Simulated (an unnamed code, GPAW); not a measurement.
# Sn chain with a Cu atom bridging one bond: current against bias, fitted and tested on a withheld row

System: Sn chain with a Cu atom bridging one bond, 12 Sn and 1 Cu in the cell. Cell as run: a = 9.000, b = 9.000, c = 33.200 Å, angles 90.0, 90.0, 90.0°, 13 atoms.

Method: unnamed-code plane waves; relaxation of the junction with the lead ends held; PAW set soft_1; GPAW LCAO, PAW setups; Landauer transmission from Green's functions with principal layers (ASE), zero bias (GPAW 26.7.0). Settings shared by all rows: DZP basis, PBE, grid spacing 0.2 Å, smearing width 0.1 eV, energies (-2, 2, 0.025) eV, broadening 0.0001 eV, 1×1×3 SCF mesh, 14 k-points along the leads, period 8.25 Å, temperature 300 K. The run had no spin polarisation, so a magnetic state, which chains and small molecules with open shells often have, wasn't tested. Spin-orbit coupling is left out, which matters for the heavy atoms here. The currents use the zero-bias T(E) throughout, which holds only while the bias is small against the distance to the nearest feature.

Current through one cell, from the zero-bias transmission. not self-consistent under bias; the bias window is split evenly.

Computed values, one withheld:

| bias (V) | current (μA) |
| --- | --- |
| 0.1 | 19.5 |
| 0.2 | 39.0 |
| 0.5 | ? |
| 1 | 193.0 |
| 1.5 | 279.4 |
| 2 | 353.0 |

**Question.** Fit the rows given and predict the current at bias = 0.5 V.

**Law.** With a transmission fixed at zero bias and a window split evenly, the current is odd in the bias: the first term is the conductance and the next ones follow the change of the transmission across the window. In symbols, I = c1 V + c3 V³ + c5 V⁵, with current in μA.

**Fit.** Least squares on 5 rows gives c1 = 197.433, c3 = -4.521 and c5 = -0.17876.

| bias (V) | computed | fit | computed − fit |
| --- | --- | --- | --- |
| 0.1 | 19.5 | 19.74 | -0.24 |
| 0.2 | 39.0 | 39.45 | -0.45 |
| 1 | 193.0 | 192.73 | 0.27 |
| 1.5 | 279.4 | 279.53 | -0.13 |
| 2 | 353.0 | 352.98 | 0.02 |

In this fit the linear term is a conductance of 2.55 G₀ (G₀ = 77.48 μS).

**Prediction.** At bias = 0.5 V the law predicts 98.15 μA. The computed value is 97.2 μA, 0.95 below the prediction (1.0 % of it). The row lies between fitted rows, so this is an interpolation. The miss is 3.6 times the rms residual of the fit, 0.26.

Cost of the run (GPAW, transmission, PBE, LCAO, CuSn12, 13 atoms, k-mesh 1×1×3, basis dzp, transverse mesh 1×1): 66 s of wall time on 1 thread of Intel Xeon Platinum 8488C (Sapphire Rapids), shared host.

[Hosts, paths, dates, database ids (printed as entryN), source tags and the programs' standing remarks are cut or masked in the printed files.]
